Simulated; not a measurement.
**Puckered GeS bilayer (AB) in a perpendicular field**

What dipole does a perpendicular field induce in the puckered GeS bilayer (AB), and does the gap follow? A positive field points along +c.

Program: an electronic-structure code. Level of theory: plane-wave DFT, PBE-D3(BJ), built-in PAW. Results are calculated unless marked as measured.

Report form: the programs' logs are mostly left out.

**1. The structure**

The cell holds 8 atoms: 4 Ge and 4 S. Cell: a = 4.470 Å, b = 3.670 Å, c = 46.780 Å, α = 90.0°, β = 90.0°, γ = 90.0°. Regions: layer 1: puckered GeS, 4 atoms (2 Ge and 2 S); layer 2: puckered GeS, 4 atoms (2 Ge and 2 S). Vacuum lies along c.

**2. Relaxation**

The starting cell is a guess, so the in-plane lattice and the atoms are relaxed first, with the slab cut off from its images along the normal.

Contents of input.yaml:

```yaml
crystal:
  lattice:
    - [4.47, 0.0, 0.0]
    - [0.0, 3.67, 0.0]
    - [0.0, 0.0, 46.7799999985]
  atoms:
    - { symbol: Ge, position: [0.06, 0.0, 0.4157759727] }
    - { symbol: S, position: [0.44, 0.5, 0.4179136383] }
    - { symbol: S, position: [0.94, 0.0, 0.4657973493] }
    - { symbol: Ge, position: [0.56, 0.5, 0.467935015] }
    - { symbol: Ge, position: [0.06, 0.5, 0.532064985] }
    - { symbol: S, position: [0.44, 0.0, 0.5342026507] }
    - { symbol: S, position: [0.94, 0.5, 0.5820863617] }
    - { symbol: Ge, position: [0.56, 0.0, 0.5842240273] }
  periodic: [true, true, false]
kpoints:
  mp_grid: { grid: [8, 8, 1] }
hamiltonian:
  xc: pbe
  dispersion: d3bj
scf:
  occupations: { method: fermi_dirac, width: 0.05 }
  convergence: { dr2_threshold: 1.0e-09 }
relax:
  f_tol: 0.004
  max_steps: 90
  cell: {}
output:
  write_potential: true
  write_density: true
  volumetric_format: npy
```

Command:

```console
> dft run input.yaml --threads 4 --pin off --max-ram 8192MiB --backend cpu --events-out ev --progress --plain --runs-dir out
```

Run time: 2.1 min. Hardware: 4 threads of AMD EPYC 9R14 (Zen 4), shared host; peak memory 1.5 GiB; 8.1 min of CPU time.

Step by step:

| step | energy less that of the first step (eV) | largest force component (eV/Å) | volume (Å³) |
| --- | --- | --- | --- |
| 1 | 0.0000 | 0.2567 | 767.42 |
| 2 | -0.0401 | 0.1555 | 748.53 |
| 3 | -0.0720 | 0.1296 | 750.27 |
| 4 | -0.0697 | 0.1916 | 747.08 |
| 5 | -0.0891 | 0.0458 | 746.28 |
| 6 | -0.0900 | 0.0845 | 744.73 |
| 7 | -0.0921 | 0.0109 | 740.65 |
| 8 | -0.0925 | 0.0032 | 742.03 |
| 9* | -0.0918 | 0.0032 | 742.03 |

Relaxation steps marked * repeat the geometry before them on a plane-wave basis chosen anew for their cell, so energy and pressure can jump there. Relaxation step 4 was tried and not accepted.

Forces are held to the 4 operations that the run works with; a distortion that breaks them can't arise in this run.

| cell as run | before | after | change |
| --- | --- | --- | --- |
| a (Å) | 4.470 | 4.295 | -3.9 % |
| b (Å) | 3.670 | 3.693 | +0.6 % |

The atoms that moved most (Å, along periodic axes as changes of fractional coordinates times the final cell, across vacuum about the mean position):

| atom | dx | dy | dz | length |
| --- | --- | --- | --- | --- |
| Ge4 | 0.010 | 0.000 | 0.121 | 0.121 |
| Ge5 | 0.010 | 0.000 | -0.121 | 0.121 |
| S2 | -0.007 | 0.000 | 0.085 | 0.086 |
| S7 | -0.007 | 0.000 | -0.085 | 0.086 |
| Ge8 | -0.007 | 0.000 | 0.044 | 0.044 |
| Ge1 | -0.007 | 0.000 | -0.044 | 0.044 |
| S3 | 0.004 | 0.000 | -0.023 | 0.023 |
| S6 | 0.004 | 0.000 | 0.023 | 0.023 |

The lattice constant a goes from 4.470 to 4.295 Å.

**3. Atoms held, field 0, start network**

A sawtooth potential applies the field, turning back in the middle of the vacuum. With the dipole correction the typed value is the field outside the slab. The induced dipole is small, so the SCF threshold is tight.

The cell differs from the one that the last finished run ended in (c 46.780 → 25.968 Å).

Contents of input.yaml:

```yaml
crystal:
  lattice:
    - [4.2950404585, 0.0, 0.0]
    - [0.0, 3.6931384955, 0.0]
    - [0.0, 0.0, 25.9677828348]
  atoms:
    - { symbol: Ge, position: [0.0584105037, 0.0, 0.3465833051] }
    - { symbol: S, position: [0.4382972625, 0.5, 0.355405878] }
    - { symbol: S, position: [0.9409356392, 0.0, 0.4375033056] }
    - { symbol: Ge, position: [0.5623565946, 0.5, 0.4468918256] }
    - { symbol: Ge, position: [0.0623565946, 0.5, 0.5531081744] }
    - { symbol: S, position: [0.4409356392, 0.0, 0.5624966944] }
    - { symbol: S, position: [0.9382972625, 0.5, 0.644594122] }
    - { symbol: Ge, position: [0.5584105037, 0.0, 0.6534166949] }
kpoints:
  mp_grid: { grid: [10, 12, 1] }
  band_path:
    path:
      - [0, 0, 0]
      - [0.5, 0, 0]
      - [0.5, 0.5, 0]
      - [0, 0, 0]
      - [0, 0.5, 0]
      - [0.5, 0.5, 0]
    npoints: 16
hamiltonian:
  xc: pbe
  dispersion: d3bj
scf:
  occupations: { method: fermi_dirac, width: 0.02585 }
  convergence: { dr2_threshold: 1.0e-10 }
efield:
  axis: 3
  dipole_correction: true
  ramp_position: 0.97
  ramp_width: 0.06
  amplitude: 0
output:
  dos: { projected: true, e_range: [-6, 5] }
  write_potential: true
  write_density: true
  volumetric_format: npy
  elf: true
```

Wall time 25 s (4 threads); peak memory 1.5 GiB; 96 s of CPU time.

Numbers from this step:

- gap on the k-mesh: 1.425 eV
- dipole along the normal: -1.28e-6 e·Å
- gap along the path: 1.425 eV
- smallest direct gap along the path: 1.425 eV
- ionisation energy, upper face: 4.904 eV
- electron affinity, upper face: 3.479 eV
- gap, the smaller of path and mesh: 1.425 eV

Running mean over a fixed 2.7 Å (it still follows the layers) of the planar mean; the ramp of the sawtooth is left out. Table of electron's electrostatic potential energy less the Fermi level by z:

| z (Å) | electron's electrostatic potential energy less the Fermi level (eV) |
| --- | --- |
| 3.5 | 4.19 |
| 4.0 | 4.19 |
| 4.5 | 4.19 |
| 5.0 | 4.19 |
| 5.5 | 4.18 |
| 6.0 | 4.15 |
| 6.5 | 4.01 |
| 7.0 | 3.39 |
| 7.5 | 1.56 |
| 8.0 | -1.03 |
| 8.5 | -2.92 |
| 9.0 | -3.59 |
| 9.5 | -4.29 |
| 10.0 | -5.34 |
| 10.5 | -5.47 |
| 11.0 | -4.54 |
| 11.5 | -3.79 |
| 12.0 | -3.43 |
| 12.5 | -2.67 |
| 13.0 | -2.28 |
| 13.5 | -2.72 |
| 14.0 | -3.46 |
| 14.5 | -3.81 |
| 15.0 | -4.61 |
| 15.5 | -5.49 |
| 16.0 | -5.30 |
| 16.5 | -4.22 |
| 17.0 | -3.57 |
| 17.5 | -2.84 |
| 18.0 | -0.868 |
| 18.5 | 1.71 |
| 19.0 | 3.46 |
| 19.5 | 4.02 |
| 20.0 | 4.15 |
| 20.5 | 4.18 |
| 21.0 | 4.19 |
| 21.5 | 4.19 |
| 22.0 | 4.19 |
| 22.5 | 4.19 |

The density of states has structure finer than the step of the table below, so its rows give means over 0.25 eV, whole bins alone (the curve runs from -6 to 2.05 eV). Peaks (eV: height): -4.590: 8.35, -4.210: 8.61, -3.160: 7.96, -2.910: 7.83, -1.970: 7.17, -1.730: 10.1, -1.340: 7.44.

The density of states by energy, zero at the Fermi level of the run, which the smearing sets inside the gap; means over each step:

| energy (eV) | density of states (states/eV a cell) |
| --- | --- |
| -5.75 | 0.579 |
| -5.50 | 2.51 |
| -5.25 | 4.19 |
| -5.00 | 3.54 |
| -4.75 | 4.57 |
| -4.50 | 6.03 |
| -4.25 | 6.41 |
| -4.00 | 5.61 |
| -3.75 | 4.79 |
| -3.50 | 5.09 |
| -3.25 | 6.68 |
| -3.00 | 6.28 |
| -2.75 | 5.95 |
| -2.50 | 3.65 |
| -2.25 | 2.55 |
| -2.00 | 5.67 |
| -1.75 | 7.27 |
| -1.50 | 5.82 |
| -1.25 | 5.45 |
| -1.00 | 3.09 |
| -0.75 | 0.656 |
| -0.50 | 0 |
| -0.25 | 0 |
| 0.00 | 0 |
| 0.25 | 0 |
| 0.50 | 0 |
| 0.75 | 0.435 |
| 1.00 | 2.12 |
| 1.25 | 4.41 |
| 1.50 | 4.52 |
| 1.75 | 4.96 |

Projected DOS per atom over height of the atomic layer and energy from the Fermi level. Layers: GeS GeS GeS GeS from below.

Values in states/eV, 22 rows by 4 columns, each cell a mean:
```
0.58 0.52 0.52 0.58
0.50 0.62 0.62 0.50
0.42 0.48 0.48 0.42
0.09 0.08 0.08 0.09
0.00 0.00 0.00 0.00
0.00 0.00 0.00 0.00
0.00 0.00 0.00 0.00
0.04 0.04 0.04 0.04
0.46 0.39 0.39 0.46
0.69 0.72 0.72 0.69
0.90 0.78 0.78 0.90
0.51 0.50 0.50 0.51
0.45 0.44 0.44 0.45
0.84 0.75 0.75 0.84
0.79 0.79 0.79 0.79
0.61 0.58 0.58 0.61
0.71 0.67 0.67 0.71
0.75 0.75 0.75 0.75
0.57 0.65 0.65 0.57
0.46 0.52 0.52 0.46
0.30 0.40 0.40 0.30
0.06 0.07 0.07 0.06
```
Columns: height of the atomic layer (Å) from 9.11 to 16.9 (not evenly spaced); rows upwards: energy from the Fermi level (eV) from -5.96 to 2.05.

Electronic bands along the path, in eV, zero at the Fermi level of the run, which the smearing sets inside the gap:

| point | band 37 | band 38 | band 39 | band 40 | band 41 | band 42 | band 43 | band 44 |
| --- | --- | --- | --- | --- | --- | --- | --- | --- |
| Γ | -2.35 | -2.27 | -1.09 | -0.71 | 0.71 | 1.91 | 2.10 | 2.12 |
| halfway | -1.79 | -1.45 | -1.20 | -1.13 | 1.25 | 1.33 | 1.91 | 2.16 |
| X | -1.29 | -1.29 | -1.04 | -1.04 | 1.30 | 1.30 | 1.64 | 1.64 |
| halfway | -2.10 | -2.10 | -1.55 | -1.55 | 2.04 | 2.04 | 2.96 | 2.96 |
| S | -2.17 | -2.17 | -2.14 | -2.14 | 2.56 | 2.56 | 2.71 | 2.71 |
| halfway | -2.11 | -1.88 | -1.37 | -1.15 | 1.30 | 1.64 | 2.21 | 2.24 |
| Γ | -2.35 | -2.27 | -1.09 | -0.71 | 0.71 | 1.91 | 2.10 | 2.12 |
| halfway | -1.85 | -1.74 | -1.26 | -1.25 | 1.16 | 1.36 | 1.53 | 2.25 |
| Y | -2.04 | -1.77 | -1.76 | -1.60 | 1.09 | 1.12 | 1.21 | 1.26 |
| halfway | -2.20 | -2.18 | -1.86 | -1.84 | 1.64 | 1.80 | 2.28 | 2.31 |
| S | -2.17 | -2.17 | -2.14 | -2.14 | 2.56 | 2.56 | 2.71 | 2.71 |

ELF in the ca plane at fractional y = 0.000, with atoms of Ge and S within 0.2 Å of it. It is the smooth field of the valence electrons, not physical close to the nuclei.

Values, 6 rows by 16 columns, each cell a mean:
```
0.00 0.00 0.00 0.00 0.01 0.23 0.81 0.65 0.36 0.71 0.36 0.70 0.05 0.06 0.04 0.12
0.00 0.00 0.00 0.00 0.00 0.03 0.23 0.41 0.22 0.43 0.72 0.36 0.19 0.62 0.38 0.22
0.00 0.00 0.00 0.00 0.00 0.00 0.01 0.03 0.04 0.08 0.21 0.06 0.56 0.74 0.75 0.20
0.00 0.00 0.00 0.00 0.00 0.00 0.03 0.12 0.14 0.05 0.06 0.04 0.56 0.42 0.71 0.38
0.00 0.00 0.00 0.00 0.00 0.06 0.38 0.38 0.23 0.31 0.62 0.30 0.24 0.70 0.54 0.19
0.00 0.00 0.00 0.00 0.01 0.26 0.80 0.36 0.14 0.68 0.71 0.72 0.06 0.19 0.11 0.04
```
Columns run along c (16.0 Å, from fractional 0.04 to 0.66 of the cell), rows up along a (4.3 Å). Atoms in or near the plane, at fractional coordinates: Ge at (0.35, 0.06), S at (0.44, 0.94), S at (0.56, 0.44), Ge at (0.65, 0.56).

Valence density in the ca plane at fractional y = 0.000, with atoms of Ge and S within 0.2 Å of it. It is the smooth field of the valence electrons, not physical close to the nuclei.

Ten steps, logarithmic in the rise over the least value, from '0' (0 e/Å³) to '9' (35 e/Å³), each cell a mean:
```
00000000000000000001245311221222000000000000
00000000000000000000111111222221000000000000
00000000000000000000000000122210000000000012
00000000000000000000000000011100000112211125
00000000000000000000000000000000000223321149
00000000000000000000000000000000001221232136
00000000000000000000000000000000001222222112
00000000000000000000011100000000000122221001
00000000000000000000134210011110000011110000
00000000000000000001379621122221000000000000
00000000000000000001489621232221000000000000
```
Columns run along c (16.0 Å, from fractional 0.04 to 0.66 of the cell), rows up along a (4.3 Å). Atoms in or near the plane, at fractional coordinates: Ge at (0.35, 0.06), S at (0.44, 0.94), S at (0.56, 0.44), Ge at (0.65, 0.56).

Electrostatic potential energy in the ca plane at fractional y = 0.000, with atoms of Ge and S within 0.2 Å of it. With pseudopotentials it is smooth inside the atoms' cores, unlike the true potential.

Values in eV, 6 rows by 16 columns, each cell a mean:
```
  5   5   5   5   5   5   4 -11 -18 -12 -33  -8   4   4   4   2
  5   5   5   5   5   5   5   3   2   1 -11   1   4   1   1 -13
  5   5   5   5   5   5   5   4   4   4   3   4   1 -26 -13 -27
  5   5   5   5   5   5   4   2   1   3   3   4  -1 -32 -18 -13
  5   5   5   5   5   5   3 -12 -18   1   0   4   3 -10  -2   2
  5   5   5   5   5   5   3 -25 -33  -9 -29  -3   4   3   4   4
```
Columns run along c (16.0 Å, from fractional 0.04 to 0.66 of the cell; values clipped at the 3rd and 97th percentile), rows up along a (4.3 Å). Atoms in or near the plane, at fractional coordinates: Ge at (0.35, 0.06), S at (0.44, 0.94), S at (0.56, 0.44), Ge at (0.65, 0.56).

The gap is 1.42 eV, with the valence edge 4.90 eV and the conduction edge 3.48 eV under the upper vacuum level.

**4. Single point, field 0.05 V/Å**

input.yaml: that of step 3 with these lines changed.

```diff
@@ -36,5 +36,4 @@
   ramp_width: 0.06
-  amplitude: 0
+  amplitude: 0.05
 output:
-  dos: { projected: true, e_range: [-6, 5] }
   write_potential: true
@@ -42,2 +41 @@
   volumetric_format: npy
-  elf: true
```

It took 28 s on 4 threads; peak memory 1.3 GiB; 1.8 min of CPU time.

The dipole is 0.0428 e·Å, and the gap 1.424 eV.

**5. Atoms held, field -0.05 V/Å**

input.yaml: that of step 4 with these lines changed.

```diff
@@ -36,3 +36,3 @@
   ramp_width: 0.06
-  amplitude: 0.05
+  amplitude: -0.05
 output:
```

Wall time 28 s (4 threads); peak memory 1.3 GiB; 1.8 min of CPU time.

The dipole is -0.0428 e·Å, and the gap 1.424 eV.

**6. Single point, field 0.1 V/Å**

input.yaml: that of step 5 with these lines changed.

```diff
@@ -34,5 +34,5 @@
   dipole_correction: true
-  ramp_position: 0.97
-  ramp_width: 0.06
-  amplitude: -0.05
+  ramp_position: 0.9576
+  ramp_width: 0.0847
+  amplitude: 0.1
 output:
```

Run time: 28 s. Hardware: 4 threads; peak memory 1.3 GiB; 1.8 min of CPU time.

The dipole is 0.0856 e·Å, and the gap 1.421 eV.

**7. Atoms held, field -0.1 V/Å**

input.yaml: that of step 6 with these lines changed.

```diff
@@ -36,3 +36,3 @@
   ramp_width: 0.0847
-  amplitude: 0.1
+  amplitude: -0.1
 output:
```

Wall time 27 s (4 threads); peak memory 1.3 GiB.

The dipole is -0.0856 e·Å, and the gap 1.421 eV.

**8. Atoms held, field 0.2 V/Å**

input.yaml: that of step 7 with these lines changed.

```diff
@@ -36,3 +36,3 @@
   ramp_width: 0.0847
-  amplitude: -0.1
+  amplitude: 0.2
 output:
```

Elapsed: 27 s, on 4 threads; peak memory 1.3 GiB; 1.8 min of CPU time.

The dipole is 0.171 e·Å, and the gap 1.409 eV.

**9. Atoms held, field -0.2 V/Å**

input.yaml: that of step 8 with these lines changed.

```diff
@@ -36,3 +36,3 @@
   ramp_width: 0.0847
-  amplitude: 0.2
+  amplitude: -0.2
 output:
```

Wall time 28 s (4 threads); peak memory 1.3 GiB; 1.8 min of CPU time.

The dipole is -0.171 e·Å, and the gap 1.409 eV.

**10. Atoms held, field 0.3 V/Å**

input.yaml: that of step 9 with these lines changed.

```diff
@@ -34,5 +34,5 @@
   dipole_correction: true
-  ramp_position: 0.9576
-  ramp_width: 0.0847
-  amplitude: -0.2
+  ramp_position: 0.9549
+  ramp_width: 0.0903
+  amplitude: 0.3
 output:
```

Elapsed: 29 s, on 4 threads; peak memory 1.3 GiB; 1.9 min of CPU time.

The dipole is 0.257 e·Å, and the gap 1.390 eV.

**11. Atoms held, field -0.3 V/Å**

input.yaml: that of step 10 with these lines changed.

```diff
@@ -36,3 +36,3 @@
   ramp_width: 0.0903
-  amplitude: 0.3
+  amplitude: -0.3
 output:
```

The job ended after 29 s (4 threads; peak memory 1.3 GiB).

The dipole is -0.257 e·Å, and the gap 1.390 eV.

**12. Atoms held, field 0.4 V/Å**

input.yaml: that of step 11 with these lines changed.

```diff
@@ -34,5 +34,5 @@
   dipole_correction: true
-  ramp_position: 0.9549
-  ramp_width: 0.0903
-  amplitude: -0.3
+  ramp_position: 0.9191
+  ramp_width: 0.1617
+  amplitude: 0.4
 output:
```

Elapsed: 30 s, on 4 threads; peak memory 1.3 GiB; 2 min of CPU time.

The dipole is 0.343 e·Å, and the gap 1.352 eV.

**13. Atoms held, field -0.4 V/Å**

input.yaml: that of step 12 with these lines changed.

```diff
@@ -36,3 +36,3 @@
   ramp_width: 0.1617
-  amplitude: 0.4
+  amplitude: -0.4
 output:
```

The job ended after 30 s (4 threads; peak memory 1.3 GiB; 2 min of CPU time).

The dipole is -0.343 e·Å, and the gap 1.352 eV.

**14. Response, atoms held**

This step: plane-wave DFT, PBE-D3(BJ), built-in PAW; response to a field along the normal, atoms held.

The dipoles give the slope, and the difference of two potentials shows where the field is screened.

This step gave:

* equivalent conductor thickness p/(ε₀AE): 9.764 Å
* distance between the outer atoms: 7.968 Å

Table of dipole of the cell by applied field:

| applied field (V/Å) | dipole of the cell (e·Å) |
| --- | --- |
| -0.400 | -0.343 |
| -0.300 | -0.257 |
| -0.200 | -0.171 |
| -0.100 | -0.0856 |
| -0.050 | -0.0428 |
| 0.000 | -1.3e-6 |
| 0.050 | 0.0428 |
| 0.100 | 0.0856 |
| 0.200 | 0.171 |
| 0.300 | 0.257 |
| 0.400 | 0.343 |

Local field over the applied field, running mean. From the potentials at -0.05 and 0.05 V/Å; running mean over 2.8 Å. Local field over applied field against z:

| z (Å) | local field over applied field |
| --- | --- |
| 4.5 | 0.998 |
| 5.0 | 0.994 |
| 5.5 | 0.983 |
| 6.0 | 0.955 |
| 6.5 | 0.888 |
| 7.0 | 0.762 |
| 7.5 | 0.595 |
| 8.0 | 0.432 |
| 8.5 | 0.284 |
| 9.0 | 0.154 |
| 9.5 | 0.0753 |
| 10.0 | 0.0587 |
| 10.5 | 0.0570 |
| 11.0 | 0.0579 |
| 11.5 | 0.0873 |
| 12.0 | 0.127 |
| 12.5 | 0.137 |
| 13.0 | 0.131 |
| 13.5 | 0.137 |
| 14.0 | 0.125 |
| 14.5 | 0.0846 |
| 15.0 | 0.0569 |
| 15.5 | 0.0572 |
| 16.0 | 0.0587 |
| 16.5 | 0.0785 |
| 17.0 | 0.161 |
| 17.5 | 0.293 |
| 18.0 | 0.441 |
| 18.5 | 0.606 |
| 19.0 | 0.772 |
| 19.5 | 0.894 |
| 20.0 | 0.957 |
| 20.5 | 0.984 |
| 21.0 | 0.995 |
| 21.5 | 0.998 |

The induced electron density oscillates, so the rows of the table below give means over windows of 1 Å about each position, cut where the curve ends. Its maxima inside the range that stand out by 2 % of the span (Å: e/Å³ per V/Å): 8.1: 0.00407, 9.8: 7.5e-4, 11.4: 0.00102, 13.6: 0.00200, 15.3: 7.2e-4, 16.7: 9.8e-4. Its minima: 9.2: -9.8e-4, 10.7: -7.2e-4, 12.4: -0.00200, 14.6: -0.00102, 16.2: -7.5e-4, 17.9: -0.00407.

Electrons, planar mean, per unit field. Induced electron density against z; means over each step:

| z (Å) | induced electron density (e/Å³ per V/Å) |
| --- | --- |
| 5 | 2.5e-5 |
| 6 | 2.1e-4 |
| 7 | 0.00136 |
| 8 | 0.00347 |
| 9 | -5.2e-5 |
| 10 | 2.8e-4 |
| 11 | 7.3e-5 |
| 12 | -9.0e-4 |
| 13 | 6.1e-5 |
| 14 | 8.2e-4 |
| 15 | -3.1e-5 |
| 16 | -2.8e-4 |
| 17 | -4.3e-5 |
| 18 | -0.00346 |
| 19 | -0.00129 |
| 20 | -2.0e-4 |
| 21 | -2.3e-5 |

The smaller of the gaps on the path and on the k-mesh, counted as 0 under 0.03 eV. Gap against applied field:

| applied field (V/Å) | gap (eV) |
| --- | --- |
| -0.400 | 1.35 |
| -0.300 | 1.39 |
| -0.200 | 1.41 |
| -0.100 | 1.42 |
| -0.050 | 1.42 |
| 0.000 | 1.42 |
| 0.050 | 1.42 |
| 0.100 | 1.42 |
| 0.200 | 1.41 |
| 0.300 | 1.39 |
| 0.400 | 1.35 |

By hand: between -0.05 and 0.05 V/Å the dipole changes by 0.08558 e·Å, a slope of 0.8558 e·Å²/V. A perfect conductor of thickness t has p = ε₀AEt, so t = 180.95 × 0.8558 / 15.862 = 9.76 Å (e/ε₀ = 180.95 V·Å, A in Å²).

The induced dipole is that of a conductor 9.76 Å thick.

**15. What came out**

| Item | Value |
| --- | --- |
| gap without field | 1.42 eV |
| ionisation energy, upper face | 4.90 eV |
| electron affinity, upper face | 3.48 eV |
| equivalent conductor thickness, atoms held | 9.76 Å |

**Reading.** The induced dipole equals that of a perfect conductor 9.76 Å thick, while the outer atoms lie 7.97 Å apart; an out-of-plane ε follows only once a thickness t is chosen, by 1 − 1/ε = 9.76 Å / t. The gap goes from 1.42 eV to 1.35 eV at -0.4 V/Å. With the field reversed the gap is 1.35 eV at 0.4 V/Å. Semilocal functionals give gaps that are too small, and excitons are not included. Spin-orbit coupling is left out.

[Logs are printed without paths, hosts, clocks, repeated set-up lines and the standing remarks that a program may print on its own settings, such as how far it seeks lower states.]

[Hosts, paths, dates, database ids (printed as entryN), source tags and the programs' standing remarks are cut or masked in the printed files.]

[Maps of the electrostatic potential energy from the program leave out the sawtooth potential of an applied field or a dipole correction, so their vacuum need not be flat; planar profiles and work functions include it.]
